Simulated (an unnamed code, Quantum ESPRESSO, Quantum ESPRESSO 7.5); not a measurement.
## STM maps of Al(111), 3 layers, 2×2 cell, Se on a fcc site

What would a tunnelling microscope show on Al(111), 3 layers, 2×2 cell, Se on a fcc site at either bias?

Main program and level: Quantum ESPRESSO 7.5; plane-wave DFT, PBE, GBRV ultrasoft pseudopotentials (geometry and cross-check by the unnamed code with PAW datasets; geometry under PBE).

Most raw output is cut from this account.

## (1) Starting point

The cell holds 13 atoms: 12 Al and 1 Se. Cell: a = 5.728 Å, b = 5.728 Å, c = 21.677 Å, α = 90.0°, β = 90.0°, γ = 60.0°. It derives from Al. Vacuum lies along c.

As a file:

```cif
data_structure
_symmetry_space_group_name_H-M 'P 1'
_symmetry_Int_Tables_number 1
_cell_length_a 5.7276
_cell_length_b 5.7276
_cell_length_c 21.6765
_cell_angle_alpha 90.000
_cell_angle_beta 90.000
_cell_angle_gamma 60.000
_cell_volume 615.83
loop_
_atom_site_label
_atom_site_type_symbol
_atom_site_fract_x
_atom_site_fract_y
_atom_site_fract_z
_atom_site_occupancy
Al1 Al 0.16667 0.16667 0.34600 1
Al2 Al 0.16667 0.66667 0.34600 1
Al3 Al 0.66667 0.16667 0.34600 1
Al4 Al 0.66667 0.66667 0.34600 1
Al5 Al 0.33333 0.33333 0.45387 1
Al6 Al 0.33333 0.83333 0.45387 1
Al7 Al 0.83333 0.33333 0.45387 1
Al8 Al 0.83333 0.83333 0.45387 1
Al9 Al 0.00000 0.00000 0.56174 1
Al10 Al 0.00000 0.50000 0.56174 1
Al11 Al 0.50000 0.00000 0.56174 1
Al12 Al 0.50000 0.50000 0.56174 1
Se13 Se 0.16667 0.16667 0.64263 1
```

## (2) Geometry from the unnamed code

The geometry comes first, from a plane-wave PAW code, so that the later runs on this slab share one structure.

The input, input.yaml:

```yaml
crystal:
  lattice:
    - [5.7275649276, 0.0, 0.0]
    - [2.8637824638, 4.9602167291, 0.0]
    - [0.0, 0.0, 21.6765371804]
  atoms:
    - { symbol: Al, position: [0.1666666666, 0.1666666666, 0.3459962234] }
    - { symbol: Al, position: [0.1666666666, 0.6666666666, 0.3459962234] }
    - { symbol: Al, position: [0.6666666666, 0.1666666666, 0.3459962234] }
    - { symbol: Al, position: [0.6666666666, 0.6666666666, 0.3459962234] }
    - { symbol: Al, position: [0.3333333334, 0.3333333334, 0.4538671702] }
    - { symbol: Al, position: [0.3333333334, 0.8333333333, 0.4538671702] }
    - { symbol: Al, position: [0.8333333334, 0.3333333334, 0.4538671702] }
    - { symbol: Al, position: [0.8333333334, 0.8333333333, 0.4538671702] }
    - { symbol: Al, position: [0.0, 0.0, 0.5617381171] }
    - { symbol: Al, position: [0.0, 0.5, 0.5617381171] }
    - { symbol: Al, position: [0.5, 0.0, 0.5617381171] }
    - { symbol: Al, position: [0.5, 0.5, 0.5617381171] }
    - { symbol: Se, position: [0.1666666667, 0.1666666667, 0.642626611] }
kpoints:
  mp_grid: { grid: [6, 6, 1] }
hamiltonian:
  xc: pbe
scf:
  occupations: { method: fermi_dirac, width: 0.05 }
  convergence: { dr2_threshold: 1.0e-08 }
relax:
  f_tol: 0.02
  constraints: [{ sites: [0, 1, 2, 3] }]
output:
  write_potential: true
  write_density: true
  volumetric_format: npy
```

Started as:

```sh
> dft run input.yaml --threads 4 --pin off --max-ram 8192MiB --backend cpu --events-out ev --progress --plain --runs-dir out
```

The job ended after 15 s (4 threads of Arm Neoverse V1, shared host; peak memory 0.92 GiB; 56 s of CPU time).

The steps of the relaxation:

```csv
step,energy less that of the first step (eV),largest force component (eV/Å)
1,0.0000,1.2721
2,-0.2042,0.3453
3,-0.2208,0.0384
4,-0.2212,0.0103
```

The atoms that moved most (Å):

```
atom      dx      dy      dz  length
Al12   0.000   0.000  -0.135   0.135
Al11   0.077  -0.044  -0.010   0.089
 Al9  -0.077  -0.044  -0.010   0.089
Al10   0.000   0.089  -0.010   0.089
 Al8   0.000   0.000  -0.074   0.074
 Al5  -0.006  -0.004   0.023   0.025
 Al6   0.000   0.007   0.023   0.025
 Al7   0.006  -0.004   0.023   0.025
```

The relaxation lowers the energy by 17 meV an atom. Held were the atoms numbered 1, 2, 3 and 4; the forces quoted are those on the free ones.

This step gave:

| Property | Result |
| --- | --- |
| free energy | -11917.9501 eV |
| energy at zero smearing | -11917.9229 eV |
| smearing term TS | 0.05438 eV |
| Fermi energy | 0.2772 eV |
| symmetry operations | 6 |

## (3) SCF with pw.x

The faces differ, yet the run goes without a dipole correction: the window maps sit close to the surface, but its vacuum levels are no clean work functions.

Level of this step: plane-wave DFT, PBE, GBRV ultrasoft pseudopotentials (Quantum ESPRESSO 7.5).

The input, scf.in:

```
&control
  prefix = 'scf'
  outdir = './out'
  pseudo_dir = './pseudo'
  calculation = 'scf'
  tprnfor = .true.
/
&system
  ibrav = 0
  nat = 13
  ntyp = 2
  ecutwfc = 40
  ecutrho = 200
  occupations = 'smearing'
  smearing = 'gaussian'
  degauss = 0.01
/
&electrons
  conv_thr = 1e-07
  mixing_beta = 0.4
  electron_maxstep = 120
  mixing_mode = 'local-TF'
/
ATOMIC_SPECIES
  Al  26.9815  al_pbe_v1.uspp.F.UPF
  Se  78.9710  se_pbe_v1.uspp.F.UPF
CELL_PARAMETERS angstrom
  5.72756492758477 0.00000000000000 0.00000000000000
  2.86378246379238 4.96021672911319 0.00000000000000
  0.00000000000000 0.00000000000000 21.67653718040000
ATOMIC_POSITIONS crystal
  Al  0.166666666667 0.166666666667 0.345996223400
  Al  0.166666666667 0.666666666667 0.345996223400
  Al  0.666666666667 0.166666666667 0.345996223400
  Al  0.666666666667 0.666666666667 0.345996223400
  Al  0.332591937106 0.332591937106 0.454950334372
  Al  0.332591937106 0.834816125789 0.454950334372
  Al  0.834816125789 0.332591937106 0.454950334372
  Al  0.833333333333 0.833333333333 0.450437341385
  Al  -0.008934810923 -0.008934810923 0.561268227084
  Al  -0.008934810923 0.517869621847 0.561268227084
  Al  0.517869621847 -0.008934810923 0.561268227084
  Al  0.500000000000 0.500000000000 0.555532485306
  Se  0.166666666667 0.166666666667 0.643336230970
K_POINTS automatic
  6 6 1 0 0 0
```

Started as:

```sh
> OMP_NUM_THREADS=1 mpirun -n 4 pw.x -nk 2 -in scf.in > scf.out
```

Read from the output:

| Property | Result |
| --- | --- |
| free energy | -1687.2573 eV |
| energy at zero smearing | -1687.2265 eV |
| Fermi energy | 0.1706 eV |

Routines nest. By routine:

```csv
routine,calls
PWSCF,1
electrons,1
c_bands,19
cegterg,76
h_psi,274
fftw,11670
vloc_psi,274
sum_band,19
mix_rho,19
ffts,1865
newd,20
calbec,366
h_psi:calbec,274
add_vuspsi,274
```

## (4) Electrostatic potential

The electrostatic potential (plot_num = 11) is written and averaged over planes.

The input, pot.in:

```
&inputpp
  prefix = 'scf'
  outdir = './out'
  filplot = 'pot.dat'
  plot_num = 11
/
```

Started as:

```sh
> OMP_NUM_THREADS=1 mpirun -n 4 pp.x -in pot.in > pot.out
```

Read from the output:

```
slope of the potential above                                          : -0.03303 eV/Å
upper vacuum line continued to the top atoms, over the Fermi level    : 4.416 eV
slope of the potential below                                          : -0.03323 eV/Å
lower vacuum line continued to the bottom atoms, over the Fermi level : 3.912 eV
```

Electrostatic potential energy of an electron; zero at the Fermi level. The potential energy, planar mean by z:

```
z (Å)  potential energy, planar mean (eV)
  0.0                                4.16
  0.5                                4.14
  1.0                                4.13
  1.5                                4.11
  2.0                                4.09
  2.5                                4.08
  3.0                                4.06
  3.5                                4.04
  4.0                                4.02
  4.5                                3.99
  5.0                                3.91
  5.5                                3.65
  6.0                                2.78
  6.5                             -0.0647
  7.0                               -7.67
  7.5                               -14.0
  8.0                               -7.80
  8.5                              -0.994
  9.0                               -2.31
  9.5                               -10.8
 10.0                               -13.2
 10.5                               -4.76
 11.0                              -0.707
 11.5                               -5.31
 12.0                               -13.5
 12.5                               -10.5
 13.0                               -2.37
 13.5                               -1.67
 14.0                               -2.96
 14.5                               0.913
 15.0                                3.57
 15.5                                4.18
 16.0                                4.30
 16.5                                4.32
 17.0                                4.31
 17.5                                4.30
 18.0                                4.28
 18.5                                4.27
 19.0                                4.25
 19.5                                4.23
 20.0                                4.22
 20.5                                4.20
 21.0                                4.18
 21.5                                4.17
```

The vacuum slopes by 33 meV/Å, alike on both sides: the field of the images of an uncorrected polar slab, so these levels are no clean work functions.

## (5) Denser mesh at fixed density

An energy window needs more k-points and empty bands than the ground state, and tightly converged tails in the vacuum.

nscf.in, as its differences from the input of step 3:

```diff
@@ -1,7 +1,6 @@
 &control
-  prefix = 'scf'
+  prefix = 'nscf'
   outdir = './out'
   pseudo_dir = './pseudo'
-  calculation = 'scf'
-  tprnfor = .true.
+  calculation = 'nscf'
 /
@@ -16,5 +15,6 @@
   degauss = 0.01
+  nbnd = 34
 /
 &electrons
-  conv_thr = 1e-07
+  conv_thr = 1e-09
   mixing_beta = 0.4
@@ -22,2 +22,3 @@
   mixing_mode = 'local-TF'
+  diago_full_acc = .true.
 /
@@ -45,2 +46,2 @@
 K_POINTS automatic
-  6 6 1 0 0 0
+  12 12 1 0 0 0
```

Started as:

```sh
> cp -r out/scf.save out/nscf.save
> cp out/scf.xml out/nscf.xml
> OMP_NUM_THREADS=1 mpirun -n 4 pw.x -nk 1 -in nscf.in > nscf.out
```

Numbers from this step:

```
Fermi energy : 0.1948 eV
```

Routines nest. By routine:

```csv
routine,calls
PWSCF,1
electrons,1
c_bands,1
cegterg,98
h_psi,1926
vloc_psi,1926
fftw,78412
h_psi:calbec,1926
calbec,1926
add_vuspsi,1926
s_psi,1926
cdiaghg,1828
g_psi,1809
init_run,1
```

## (6) States from -0.5 to 0 eV

plot_num = 10 sums |ψ|² between emin and emax. In the Tersoff-Hamann picture the current is taken as proportional to this sum, best at low bias; filled states show at negative sample bias.

The input, ildos0.in:

```
&inputpp
  prefix = 'nscf'
  outdir = './out'
  filplot = 'ildos0.dat'
  plot_num = 10
  emin = -0.3052
  emax = 0.1948
/
```

Started as:

```sh
> OMP_NUM_THREADS=1 mpirun -n 4 pp.x -in ildos0.in > ildos0.out
```

Read from the output:

- corrugation, -0.5 to 0 eV, current set at 2.5 Å: 1.466 Å
- decay constant κ of the states from -0.5 to 0 eV (the density falls as exp(−2κz)): 1.157 Å⁻¹

Window -0.5 to 0 eV. The planar mean of the window's density by height over the top atom:

```
height over the top atom (Å)  planar mean of the window's density (e/Å³)
                        1.50                                      4.4e-4
                        1.70                                      2.8e-4
                        1.90                                      1.8e-4
                        2.10                                      1.1e-4
                        2.30                                      7.1e-5
                        2.50                                      4.5e-5
                        2.70                                      2.8e-5
                        2.90                                      1.8e-5
                        3.10                                      1.1e-5
                        3.30                                      6.9e-6
                        3.50                                      4.4e-6
                        3.70                                      2.8e-6
                        3.90                                      1.8e-6
                        4.10                                      1.2e-6
                        4.30                                      6.9e-7
                        4.50                                      3.7e-7
                        4.70                                      2.0e-7
                        4.90                                      1.5e-7
```

Density over a1 and a2. Window -0.5 to 0 eV about the Fermi level; constant height, 2.5 Å over the top atom.

Ten even steps from '_' (0.09 × 1e-4 e/Å³) to '@' (1.69 × 1e-4 e/Å³):
```
..::--====++++++++++==--::::....________________..
....::::--==========----::::..____________________
__....::::------------::::....____________________
______....::::::::::::::::....____________________
________........::::........______________________
____________..............________________________
__________________________________________________
__________________________________________________
__________________________________________________
________________________________________________..
........__________________________________........
::::........____________________________......::::
::::::::::......______________________....::::::::
--==------::::....____________________....::::----
==++++====--::::....__________________....::----==
++******++====--::....________________..::::--==++
**########**++==--::....______________..::::--==++
####%%%%%%##**++==--::....____________....::--==++
##%%@@@@@@%%##**++==::::..____________....::--==++
**%%@@@@@@@@%%##**==--::....____________..::--==++
**##%%@@@@@@@@%%##++==--::..____________....::--==
++**%%@@@@@@@@%%##**==--::....____________..::::==
==++##%%%%@@@@%%##**++--::....______________..::--
--==++**##%%%%####**++==::::..______________....::
::--==++****####**++==--::::..________________....
```
Columns: a1 from 0 to 0.96; rows upwards: a2 from 0 to 0.96.

Tip height over the top atom over a1 and a2. Window -0.5 to 0 eV about the Fermi level; constant current, set by the mean density at 2.5 Å.

Ten even steps from '_' (1.54 Å) to '@' (3.00 Å):
```
****##%%%%%%%%%%%%%%%%####**++==--..______..::--==
==++**####%%%%%%%%%%####****++==--....______..::--
--==++****##############****++==--....________..::
::--==++++****######******++==--::..____________..
..::----==++++**********++++==--::..______________
__....::--====++++++++++====----::....____________
........::------==========----::::......____....__
..........::::::----------::::::..................
::::::::::....::::::::::::::::......::::::::------
====----::::......................::::------======
++++======--::::................::::----====++++++
******++++====--::........__....::::--==++++******
######****++++==--::............::--====++******##
%%########****++==--::::........::--==++****######
%%%%%%%%%%####**++==--::........::--==++****####%%
%%%%@@%%%%%%####**++==--::......::--==++**####%%%%
@@@@@@@@@@%%%%%%##**++==--::....::--==++**####%%%%
@@@@@@@@@@@@@@%%%%##**++==--::..::::--++**####%%%%
@@@@@@@@@@@@@@@@%%####**++==::....::--==++**##%%%%
@@@@@@@@@@@@@@@@%%%%##**++==--::..::--==++**##%%%%
%%@@@@@@@@@@@@@@@@%%%%##**++==::::..::--==++**##%%
%%@@@@@@@@@@@@@@@@%%%%##**++==--::....::--++**##%%
%%%%@@@@@@@@@@@@@@@@%%####**==--::......--==++**##
##%%%%@@@@@@@@@@@@%%%%####**++==::......::--==++**
**##%%%%%%@@@@@@@@%%%%%%##**++==::....__..::--==**
```
Columns: a1 from 0 to 0.96; rows upwards: a2 from 0 to 0.96.

Density of the states in the window in the ca plane at fractional y = 0.167, with atoms of Al and Se within 0.2 Å of it.

Values in units of 1e-2 Å⁻³, 8 rows by 16 columns, each cell a mean:
```
0.1 0.7 1.2 1.1 1.3 1.1 1.3 0.8 0.4 0.4 0.1 0.0 0.0 0.0 0.0 0.0
0.2 1.3 1.2 1.1 1.2 1.0 1.0 1.4 0.4 0.1 0.0 0.0 0.0 0.0 0.0 0.0
0.3 1.6 2.3 0.8 1.0 0.8 0.7 1.4 0.5 0.1 0.0 0.0 0.0 0.0 0.0 0.0
0.2 1.3 1.2 1.1 1.1 1.0 1.0 1.4 0.4 0.1 0.0 0.0 0.0 0.0 0.0 0.0
0.1 0.7 1.3 1.1 1.3 1.1 1.3 0.8 0.4 0.3 0.1 0.0 0.0 0.0 0.0 0.0
0.1 0.7 1.0 1.1 1.2 1.0 0.9 0.4 1.1 1.1 0.2 0.0 0.0 0.0 0.0 0.0
0.1 0.8 1.6 0.9 1.1 0.8 0.6 0.3 1.6 1.4 0.3 0.0 0.0 0.0 0.0 0.0
0.1 0.7 1.0 1.1 1.2 1.0 0.9 0.4 1.2 1.1 0.2 0.0 0.0 0.0 0.0 0.0
```
Columns run along c (16.0 Å, from fractional 0.23 to 0.97 of the cell), rows up along a (5.7 Å). Atoms in or near the plane, at fractional coordinates: Al at (0.35, 0.17), Al at (0.35, 0.67), Se at (0.64, 0.17).

Shared out to the nearest atoms, the density of the states in the window (by size) has 94 % on Al; its largest share on one atom is 10 % (Al2), and it takes 10 of the 13 atoms to pass 80 %.

(Part 1 of 2 ends here.)

[Logs are printed without paths, hosts, clocks, repeated set-up lines and the standing remarks that a program may print on its own settings, such as how far it seeks lower states.]

[Hosts, paths, dates, database ids (printed as entryN), source tags and the programs' standing remarks are cut or masked in the printed files.]

[Maps of the electrostatic potential energy from the unnamed code leave out the sawtooth potential of an applied field or a dipole correction, so their vacuum need not be flat; planar profiles and work functions include it.]
